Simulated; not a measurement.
Computed results, one entry a study.

**4-layer 1T-PtSSe (AA) in a perpendicular field**

The cell holds 12 atoms: 4 Se, 4 Pt and 4 S. Cell: a = 3.663 Å, b = 3.663 Å, c = 34.825 Å, α = 90.0°, β = 90.0°, γ = 120.0°. Regions: layer 1: 1T-PtSSe, 3 atoms (1 Se, 1 Pt and 1 S); layer 2: 1T-PtSSe, 3 atoms (1 Se, 1 Pt and 1 S); layer 3: 1T-PtSSe, 3 atoms (1 Se, 1 Pt and 1 S); layer 4: 1T-PtSSe, 3 atoms (1 Se, 1 Pt and 1 S). Vacuum lies along c.

```xyz
12
Lattice="3.6632 0.0000 0.0000 -1.8316 3.1724 0.0000 0.0000 0.0000 34.8246" Properties=species:S:1:pos:R:3
Se    1.8316    1.0575    9.0000
Pt    0.0000    0.0000   10.3459
S     0.0000    2.1150   11.5257
Se    1.8316    1.0575   13.7966
Pt    0.0000    0.0000   15.1170
S     0.0000    2.1150   16.3048
Se    1.8316    1.0575   18.5506
Pt    0.0000    0.0000   19.8682
S     0.0000    2.1150   21.0550
Se    1.8316    1.0575   23.3147
Pt    0.0000    0.0000   24.6167
S     0.0000    2.1150   25.8246
```

| Quantity | Value |
| --- | --- |
| method | plane-wave DFT, PBE-D3(BJ), built-in PAW (set soft_1); PAW set soft_1 (and 1 further level or step) |
| program | unnamed code |
| settings of one run | cutoff 420 eV, 18×18×1 k-mesh, Fermi-Dirac occupations, smearing width 0.02585 eV, 4 layers, stack 4-layer 1T-PtSSe (AA), PAW set soft 1 |
| cost | 6 runs, 8.7 min in all on 4 threads of Intel Xeon Platinum 8559C (Emerald Rapids), shared host (the runs of this entry) |
| notes | The program’s warnings: xc potential rough in thin density. There is no gap over 0.03 eV, with or without the field. The main runs have no spin polarisation; a magnetic state could lie lower and would change these results. Spin-orbit coupling is left out, which matters for the bands of elements this heavy. |
| gap without field | none |
| work function, upper face | 5.62 eV |
| step between the vacuum levels | 1.30 eV |
| equivalent conductor thickness, atoms held | 18.8 Å |

The induced dipole equals that of a perfect conductor 18.78 Å thick, while the outer atoms lie 16.82 Å apart. The two faces differ: the vacuum level above lies 1.30 eV higher than the one below.

[Logs are printed without paths, hosts, clocks, repeated set-up lines and the standing remarks that a program may print on its own settings, such as how far it seeks lower states.]

[Hosts, paths, dates, database ids (printed as entryN), source tags and the programs' standing remarks are cut or masked in the printed files.]

[Maps of the electrostatic potential energy from the program leave out the sawtooth potential of an applied field or a dipole correction, so their vacuum need not be flat; planar profiles and work functions include it.]
